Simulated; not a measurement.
# N2 on Zr(0001), fcc start, 2x2 cell: work function, bands and core levels, part 2 of 4

Aim: how the adsorbate changes the work function, the valence spectrum and the core levels in N2 on Zr(0001), fcc start, 2x2 cell.

DFT, PBE, plane-wave PAW, default files, scalar-relativistic.

So far, work function, upper face (eV): step 2 (the clean face) 4.16.

## (3) Relaxing the atoms

System of this step: Zr8N. The cell holds 18 atoms: 2 N and 16 Zr. Its edges and angles: a = 6.460 Å, b = 6.460 Å, c = 25.025 Å, α = 90.0°, β = 90.0°, γ = 60.0°. It derives from Zr. How the cell was made: adsorbate; added: N2; site: fcc; coverage 0.25 monolayer; cell: 2x2; on one face. Regions: ad, 2 atoms (2 N); L1, 4 atoms (4 Zr); L2, 4 atoms (4 Zr); L3, 4 atoms (4 Zr); rest, 4 atoms (4 Zr). Vacuum lies along c.

The cut or typed positions aren't at rest, and spectra shift with geometry, so the relaxation comes first. 8 atoms are held to stand for the bulk. A dipole correction cancels the field between unlike faces.

Input file input.yaml:

```yaml
crystal:
  lattice:
    - [6.46, 0.0, 0.0]
    - [3.23, 5.5945241084, 0.0]
    - [0.0, 0.0, 25.025]
  atoms:
    - { symbol: "N", position: [0.166905295, 0.166666667, 0.7002997] }
    - { symbol: "N", position: [0.167857162, 0.166666667, 0.655544456] }
    - { symbol: Zr, position: [0.0, 0.0, 0.60959041] }
    - { symbol: Zr, position: [0.5, 0.0, 0.60959041] }
    - { symbol: Zr, position: [0.0, 0.5, 0.60959041] }
    - { symbol: Zr, position: [0.5, 0.5, 0.60959041] }
    - { symbol: Zr, position: [0.833333333, 0.333333333, 0.506293706] }
    - { symbol: Zr, position: [0.333333333, 0.333333333, 0.506293706] }
    - { symbol: Zr, position: [0.833333333, 0.833333333, 0.506293706] }
    - { symbol: Zr, position: [0.333333333, 0.833333333, 0.506293706] }
    - { symbol: Zr, position: [0.0, 0.0, 0.402997003] }
    - { symbol: Zr, position: [0.5, 0.0, 0.402997003] }
    - { symbol: Zr, position: [0.0, 0.5, 0.402997003] }
    - { symbol: Zr, position: [0.5, 0.5, 0.402997003] }
    - { symbol: Zr, position: [0.833333333, 0.333333333, 0.2997003] }
    - { symbol: Zr, position: [0.333333333, 0.333333333, 0.2997003] }
    - { symbol: Zr, position: [0.833333333, 0.833333333, 0.2997003] }
    - { symbol: Zr, position: [0.333333333, 0.833333333, 0.2997003] }
kpoints:
  mp_grid: { grid: [6, 6, 1] }
scf:
  occupations: { method: fermi_dirac, width: 0.05 }
  n_extra_bands: 14
hamiltonian:
  xc: pbe
  pseudopotentials: { kind: paw }
output:
  forces: true
  write_potential: true
  volumetric_format: []
efield:
  axis: 3
  dipole_correction: true
relax:
  f_tol: 0.03
  max_steps: 45
  constraints: [{ sites: [10, 11, 12, 13, 14, 15, 16, 17] }]
```

Started as:

```sh
$ dft run input.yaml --threads 8 --pin off --max-ram 20480MiB --backend cpu --events-out ev --progress --plain --runs-dir out
```

Numbers of over 12 decimals in the logs are rounded to 6 here.

What it wrote:

```text
[...]
Crystal: 18 atoms, lattice volume = 904.419 Å³
Basis set: ecut = 420 eV, 17663 PW (Γ), exchange–correlation on 90×90×360 points (8 copies of the dense FFT grid, shifted against one another)
Bands: 115, of which v1, the nominal top of the filled ones, is band 101 counted from 1 (100 counted from 0)
Symmetry: 1 space group operations
[...]
k-points: 20 of 36 (time reversal used)
[...]
SCF iter   1: F=—  HF=-67701.715174 eV  |F-HF|=—  |Δ(HF+E_count)|=         —  Δρ=5.88e-3  dr2=3.39e0  ethr=1.77e-3  p=-0.013 e·Å  D=-2.60e-3 V/Å  ΔV_dip=0.07 eV  dr2_dipole=1.15e0  V_vac-E_F(+/−)=4.26/4.21 eV  ⟨swp⟩=8.4  Hψ=10945  notcnv=0
[...]
SCF iter   6: F=-67701.669122 eV  HF=-67701.669126 eV  |F-HF|=4.34e-6  |Δ(HF+E_count)|=   1.64e-5  Δρ=2.62e-5  dr2=1.67e-5  ethr=1.11e-8  p=-0.098 e·Å  D=-1.96e-2 V/Å  ΔV_dip=0.49 eV  dr2_dipole=1.17e-8  V_vac-E_F(+/−)=4.68/4.19 eV  ⟨swp⟩=12.3  Hψ=23503  notcnv=0
[...]
SCF 1 converged in 6 iterations: F = -67701.669122 eV  dr2 = 1.67e-5
[...]
relax step   1: F+E_penalty+E_count = -67701.66912210 eV  Δ(F+E_penalty+E_count) = +0.000e0 eV  max|allowed force component| = 8.198e0 eV/Å  Δτ_max = 0.0000 Å  (6 SCF iters, dr2 threshold 2.25e-5 eV, accepted)
[...]
SCF iter   1: F=—  HF=-67702.686401 eV  |F-HF|=—  |Δ(HF+E_count)|=         —  Δρ=1.23e-2  dr2=8.88e0  ethr=3.10e-3  p=-0.098 e·Å  D=-1.96e-2 V/Å  ΔV_dip=0.49 eV  dr2_dipole=9.59e-1  V_vac-E_F(+/−)=4.69/4.20 eV  ⟨swp⟩=5.5  Hψ=5640  notcnv=0
[...]
SCF iter   6: F=-67702.089727 eV  HF=-67702.089737 eV  |F-HF|=9.94e-6  |Δ(HF+E_count)|=   8.55e-5  Δρ=8.25e-5  dr2=8.48e-5  ethr=4.95e-8  p=-0.106 e·Å  D=-2.13e-2 V/Å  ΔV_dip=0.53 eV  dr2_dipole=5.10e-7  V_vac-E_F(+/−)=4.72/4.19 eV  ⟨swp⟩=13.1  Hψ=25260  notcnv=0
[...]
SCF 2 converged in 6 iterations: F = -67702.089727 eV  dr2 = 8.48e-5
[...]
relax step   2: F+E_penalty+E_count = -67702.08972697 eV  Δ(F+E_penalty+E_count) = -4.206e-1 eV  max|allowed force component| = 8.397e-1 eV/Å  Δτ_max = 0.1944 Å  (6 SCF iters, dr2 threshold 1.00e-4 eV, accepted)
[...]
SCF iter   8: F=-67702.309662 eV  HF=-67702.309665 eV  |F-HF|=2.56e-6  |Δ(HF+E_count)|=   1.15e-6  Δρ=1.34e-5  dr2=5.31e-6  ethr=2.18e-8  p=-0.122 e·Å  D=-2.45e-2 V/Å  ΔV_dip=0.61 eV  dr2_dipole=6.80e-7  V_vac-E_F(+/−)=4.79/4.18 eV  ⟨swp⟩=13.4  Hψ=25020  notcnv=0
[...]
SCF 3 converged in 8 iterations: F = -67702.309662 eV  dr2 = 5.31e-6
relax step   3: F+E_penalty+E_count = -67702.30966249 eV  Δ(F+E_penalty+E_count) = -2.199e-1 eV  max|allowed force component| = 4.821e-1 eV/Å  Δτ_max = 0.1808 Å  (8 SCF iters, dr2 threshold 4.41e-5 eV, accepted)
[... from here on, the SCF cycles and remarks between the steps are left out ...]
relax step   4: F+E_penalty+E_count = -67702.35865642 eV  Δ(F+E_penalty+E_count) = -4.899e-2 eV  max|allowed force component| = 1.649e0 eV/Å  Δτ_max = 0.2000 Å  (8 SCF iters, dr2 threshold 1.45e-5 eV, accepted)
relax step   5: F+E_penalty+E_count = -67702.39385882 eV  Δ(F+E_penalty+E_count) = -3.520e-2 eV  max|allowed force component| = 3.159e0 eV/Å  Δτ_max = 0.1928 Å  (6 SCF iters, dr2 threshold 1.00e-4 eV, accepted)
relax step   6: F+E_penalty+E_count = -67702.64680241 eV  Δ(F+E_penalty+E_count) = -2.529e-1 eV  max|allowed force component| = 2.916e0 eV/Å  Δτ_max = 0.1947 Å  (6 SCF iters, dr2 threshold 1.00e-4 eV, accepted)
relax step   7: F+E_penalty+E_count = -67703.05839065 eV  Δ(F+E_penalty+E_count) = -4.116e-1 eV  max|allowed force component| = 2.288e0 eV/Å  Δτ_max = 0.1947 Å  (6 SCF iters, dr2 threshold 1.00e-4 eV, accepted)
relax step   8: F+E_penalty+E_count = -67703.55700484 eV  Δ(F+E_penalty+E_count) = -4.986e-1 eV  max|allowed force component| = 1.868e0 eV/Å  Δτ_max = 0.1950 Å  (6 SCF iters, dr2 threshold 1.00e-4 eV, accepted)
relax step   9: F+E_penalty+E_count = -67703.97480327 eV  Δ(F+E_penalty+E_count) = -4.178e-1 eV  max|allowed force component| = 1.103e0 eV/Å  Δτ_max = 0.1951 Å  (6 SCF iters, dr2 threshold 1.00e-4 eV, accepted)
relax step  10: F+E_penalty+E_count = -67704.24485085 eV  Δ(F+E_penalty+E_count) = -2.700e-1 eV  max|allowed force component| = 6.310e-1 eV/Å  Δτ_max = 0.1948 Å  (5 SCF iters, dr2 threshold 1.00e-4 eV, accepted)
relax step  11: F+E_penalty+E_count = -67704.39534557 eV  Δ(F+E_penalty+E_count) = -1.505e-1 eV  max|allowed force component| = 6.657e-1 eV/Å  Δτ_max = 0.1950 Å  (5 SCF iters, dr2 threshold 1.00e-4 eV, accepted)
relax step  12: F+E_penalty+E_count = -67704.53398836 eV  Δ(F+E_penalty+E_count) = -1.386e-1 eV  max|allowed force component| = 5.621e-1 eV/Å  Δτ_max = 0.1950 Å  (5 SCF iters, dr2 threshold 1.00e-4 eV, accepted)
relax step  13: F+E_penalty+E_count = -67704.73806452 eV  Δ(F+E_penalty+E_count) = -2.041e-1 eV  max|allowed force component| = 4.333e-1 eV/Å  Δτ_max = 0.1953 Å  (5 SCF iters, dr2 threshold 1.00e-4 eV, accepted)
relax step  14: F+E_penalty+E_count = -67704.97031284 eV  Δ(F+E_penalty+E_count) = -2.322e-1 eV  max|allowed force component| = 5.693e-1 eV/Å  Δτ_max = 0.1956 Å  (6 SCF iters, dr2 threshold 1.00e-4 eV, accepted)
relax step  15: F+E_penalty+E_count = -67704.96059431 eV  Δ(F+E_penalty+E_count) = +9.719e-3 eV  max|allowed force component| = 1.576e0 eV/Å  Δτ_max = 0.1951 Å  (6 SCF iters, dr2 threshold 1.00e-4 eV, rejected (line search))
relax step  16: F+E_penalty+E_count = -67705.07687201 eV  Δ(F+E_penalty+E_count) = -1.066e-1 eV  max|allowed force component| = 2.741e-1 eV/Å  Δτ_max = 0.0951 Å  (9 SCF iters, accepted)
relax step  17: F+E_penalty+E_count = -67705.12040236 eV  Δ(F+E_penalty+E_count) = -4.353e-2 eV  max|allowed force component| = 1.469e-1 eV/Å  Δτ_max = 0.1000 Å  (6 SCF iters, dr2 threshold 1.74e-5 eV, accepted)
relax step  18: F+E_penalty+E_count = -67705.13074574 eV  Δ(F+E_penalty+E_count) = -1.034e-2 eV  max|allowed force component| = 1.067e-1 eV/Å  Δτ_max = 0.1087 Å  (7 SCF iters, dr2 threshold 5.01e-6 eV, accepted)
relax step  19: F+E_penalty+E_count = -67705.12093482 eV  Δ(F+E_penalty+E_count) = +9.811e-3 eV  max|allowed force component| = 1.680e-1 eV/Å  Δτ_max = 0.0868 Å  (7 SCF iters, dr2 threshold 3.27e-6 eV, rejected (line search))
relax step  20: F+E_penalty+E_count = -67705.13415570 eV  Δ(F+E_penalty+E_count) = -3.410e-3 eV  max|allowed force component| = 3.121e-2 eV/Å  Δτ_max = 0.0234 Å  (8 SCF iters, accepted)
SCF iter   1: F=—  HF=-67705.135437 eV  |F-HF|=—  |Δ(HF+E_count)|=         —  Δρ=6.97e-4  dr2=3.06e-3  ethr=7.47e-5  p=0.012 e·Å  D=2.34e-3 V/Å  ΔV_dip=-0.06 eV  dr2_dipole=4.40e-6  V_vac-E_F(+/−)=4.16/4.22 eV  ⟨swp⟩=2.0  Hψ=3880  notcnv=0
[...]
SCF iter   6: F=-67705.134334 eV  HF=-67705.134334 eV  |F-HF|=4.95e-8  |Δ(HF+E_count)|=   2.80e-7  Δρ=1.60e-6  dr2=4.59e-8  ethr=4.95e-11  p=0.011 e·Å  D=2.21e-3 V/Å  ΔV_dip=-0.06 eV  dr2_dipole=2.13e-9  V_vac-E_F(+/−)=4.17/4.22 eV  ⟨swp⟩=11.0  Hψ=18222  notcnv=0
SCF 21 converged in 6 iterations: F = -67705.134334 eV  dr2 = 4.59e-8
relax step  21: F+E_penalty+E_count = -67705.13433446 eV  Δ(F+E_penalty+E_count) = -1.788e-4 eV  max|allowed force component| = 1.898e-2 eV/Å  Δτ_max = 0.0140 Å  (6 SCF iters, accepted)
NSCF: frozen V_eff on 20 k-points
[...]
WARN: The input density's exchange-correlation potential varies sharply where the density is thin. Do not read a vacuum level from v_tot or v_xc, or from such a field of the output density. On a cell that repeats whose density bears no net charge and no dipole along the vacuum's axis use v_es (v_loc + v_h of the components); under efield.dipole_correction with no amplitude use v_es + v_field, which holds any external [...]
SCF converged after 6 iterations
Free energy (F): -67705.134334 eV
[...]
Internal energy: -67704.934376 eV  (E = F + TS)
E sigma→0 (E₀):  -67705.034355 eV
Entropy (-TS):   -0.199959 eV (-11.109 meV/atom)
Fermi energy:    3.597684 eV
Dipole field:    D = 0.002240 V/Å  (p = 0.011197 e·Å, saw-weighted, corrected)
Work function:   Φ+ = 4.1661 eV   Φ− = 4.2220 eV
[...]
--- Forces (eV/Å), atoms counted from 1 ---
  atom   1  N     -0.00336965     0.00227163    -0.01898325
  atom   2  N     -0.00425305     0.00208846    -0.00760830
  atom   3  Zr     0.00615144     0.00613812     0.01712212
  atom   4  Zr    -0.00647312     0.00506502     0.00133799
  atom   5  Zr    -0.00613968    -0.00852510     0.01511828
  atom   6  Zr     0.01504956    -0.00848144     0.00550761
  atom   7  Zr     0.00092314     0.00087406    -0.00498968
  atom   8  Zr     0.00219972     0.00244380     0.00003854
  atom   9  Zr    -0.00557667     0.00249970    -0.00498166
  atom  10  Zr    -0.00026501    -0.00229713    -0.00000851
  atom  11  Zr     0.02654689    -0.05503240    -0.72173385
  atom  12  Zr    -0.11321707     0.06531746    -0.38100597
  atom  13  Zr     0.06140477     0.00452673    -0.72071246
  atom  14  Zr    -0.00156105     0.00048942    -0.36034066
  atom  15  Zr    -0.00172027     0.00098619     0.54442118
  atom  16  Zr     0.00742148    -0.00627320     0.55590369
  atom  17  Zr     0.01395890    -0.00837967     0.52493158
  atom  18  Zr     0.00899886    -0.00378345     0.55588963
  max |Σ_I F_I| component: 9.37e-5 eV/Å
--- Band table (eV; the first three rows and the last of 20) ---
  k-point 0: bands = [... 97 lower, 3.7370, 3.8820, 3.9977, 4.0547, 4.1204, 4.2658, 4.3466, 4.4510, ... 10 higher]
  k-point 1: bands = [... 97 lower, 3.7153, 3.8138, 3.8853, 3.9091, 3.9747, 4.0629, 4.1522, 4.2077, ... 10 higher]
  k-point 2: bands = [... 97 lower, 3.3840, 3.5258, 3.5631, 3.5935, 3.6933, 3.7461, 3.7828, 3.8312, ... 10 higher]
  k-point 19: bands = [... 97 lower, 3.1698, 3.1907, 3.2719, 3.3636, 3.4513, 3.4911, 3.5202, 3.6440, ... 10 higher]
--- Relaxed structure (21 steps of the walk, 19 accepted, 0 SCFs on fresh bases) ---
  F+E_penalty+E_count = -67705.13433446 eV   max|allowed force component| = 1.898e-2 eV/Å
  atoms:
    - { symbol: N, position: [-0.127876, 0.313876, 0.657535] }
    - { symbol: N, position: [0.115920, 0.191947, 0.655377] }
    - { symbol: Zr, position: [-0.00992097, -0.00424737, 0.605426] }
    - { symbol: Zr, position: [0.453836, 0.022945, 0.617157] }
    - { symbol: Zr, position: [-0.00976766, 0.514007, 0.605454] }
    - { symbol: Zr, position: [0.536383, 0.481755, 0.618487] }
    - { symbol: Zr, position: [0.843401, 0.328170, 0.506135] }
    - { symbol: Zr, position: [0.346250, 0.334522, 0.511417] }
    - { symbol: Zr, position: [0.825728, 0.836991, 0.505445] }
    - { symbol: Zr, position: [0.346216, 0.818895, 0.511412] }
    - { symbol: Zr, position: [0.0, 0.0, 0.402997003] }
    - { symbol: Zr, position: [0.500000, 0.0, 0.402997003] }
    - { symbol: Zr, position: [-2.7755575615628914e-17, 0.5, 0.402997003] }
    - { symbol: Zr, position: [0.500000, 0.5, 0.402997003] }
    - { symbol: Zr, position: [0.833333, 0.333333333, 0.2997003] }
    - { symbol: Zr, position: [0.333333, 0.333333333, 0.2997003] }
    - { symbol: Zr, position: [0.833333, 0.833333333, 0.2997003] }
    - { symbol: Zr, position: [0.333333, 0.833333333, 0.2997003] }
```

Elapsed: 12 min, on 8 threads of Arm Neoverse V1, shared host; peak memory 4.3 GiB.

The steps of the relaxation:

| step | energy less that of the first step (eV) | largest force component (eV/Å) |
| --- | --- | --- |
| 1 | 0.0000 | 8.1978 |
| 2 | -0.4206 | 0.8397 |
| 3 | -0.6405 | 0.4821 |
| 4 | -0.6895 | 1.6490 |
| 5 | -0.7247 | 3.1592 |
| 6 | -0.9777 | 2.9158 |
| 7 | -1.3893 | 2.2880 |
| 8 | -1.8879 | 1.8679 |
| 9 | -2.3057 | 1.1028 |
| 10 | -2.5757 | 0.6310 |
| 11 | -2.7262 | 0.6657 |
| 12 | -2.8649 | 0.5621 |
| 13 | -3.0689 | 0.4333 |
| 14 | -3.3012 | 0.5693 |
| 15 | -3.2915 | 1.5765 |
| 16 | -3.4077 | 0.2741 |
| 17 | -3.4513 | 0.1469 |
| 18 | -3.4616 | 0.1067 |
| 19 | -3.4518 | 0.1680 |
| 20 | -3.4650 | 0.0312 |
| 21 | -3.4652 | 0.0190 |

Relaxation steps 15, 19 were tried and not accepted.

The atoms that moved most (Å):

| atom | dx | dy | dz | length |
| --- | --- | --- | --- | --- |
| N1 | -1.429 | 0.824 | -1.070 | 1.966 |
| Zr4 | -0.224 | 0.128 | 0.189 | 0.320 |
| Zr6 | 0.176 | -0.102 | 0.223 | 0.302 |
| N2 | -0.254 | 0.141 | -0.004 | 0.291 |
| Zr10 | 0.037 | -0.081 | 0.128 | 0.156 |
| Zr8 | 0.087 | 0.007 | 0.128 | 0.155 |
| Zr3 | -0.078 | -0.024 | -0.104 | 0.132 |
| Zr5 | -0.018 | 0.078 | -0.104 | 0.131 |

Final coordinates:

```cif
data_structure
_symmetry_space_group_name_H-M 'P 1'
_symmetry_Int_Tables_number 1
_cell_length_a 6.4600
_cell_length_b 6.4600
_cell_length_c 25.0250
_cell_angle_alpha 90.000
_cell_angle_beta 90.000
_cell_angle_gamma 60.000
_cell_volume 904.42
loop_
_atom_site_label
_atom_site_type_symbol
_atom_site_fract_x
_atom_site_fract_y
_atom_site_fract_z
_atom_site_occupancy
N1 N 0.87212 0.31388 0.65753 1
N2 N 0.11592 0.19195 0.65538 1
Zr3 Zr 0.99008 0.99575 0.60543 1
Zr4 Zr 0.45384 0.02294 0.61716 1
Zr5 Zr 0.99023 0.51401 0.60545 1
Zr6 Zr 0.53638 0.48175 0.61849 1
Zr7 Zr 0.84340 0.32817 0.50613 1
Zr8 Zr 0.34625 0.33452 0.51142 1
Zr9 Zr 0.82573 0.83699 0.50545 1
Zr10 Zr 0.34622 0.81889 0.51141 1
Zr11 Zr 0.00000 0.00000 0.40300 1
Zr12 Zr 0.50000 0.00000 0.40300 1
Zr13 Zr 0.00000 0.50000 0.40300 1
Zr14 Zr 0.50000 0.50000 0.40300 1
Zr15 Zr 0.83333 0.33333 0.29970 1
Zr16 Zr 0.33333 0.33333 0.29970 1
Zr17 Zr 0.83333 0.83333 0.29970 1
Zr18 Zr 0.33333 0.83333 0.29970 1
```

Numbers from this step:

```
free energy               : -67705.1343 eV
energy at zero smearing   : -67705.0344 eV
smearing term TS          : 0.2000 eV
Fermi energy              : 3.598 eV
symmetry operations       : 1
work function, upper face : 4.167 eV
work function, lower face : 4.222 eV
```

The relaxation ends 193 meV an atom lower, with a largest force component of 0.019 eV/Å on the free atoms. Between step 2 and this run (18 atoms) the value for the work function, upper face moves from 4.16 eV to 4.17 eV.

[end of part 2 of 4]

[Logs are printed without paths, hosts, clocks, repeated set-up lines and the standing remarks that a program may print on its own settings, such as how far it seeks lower states.]

[Hosts, paths, dates, database ids (printed as entryN), source tags and the programs' standing remarks are cut or masked in the printed files.]

[Maps of the electrostatic potential energy from the program leave out the sawtooth potential of an applied field or a dipole correction, so their vacuum need not be flat; work functions include it.]
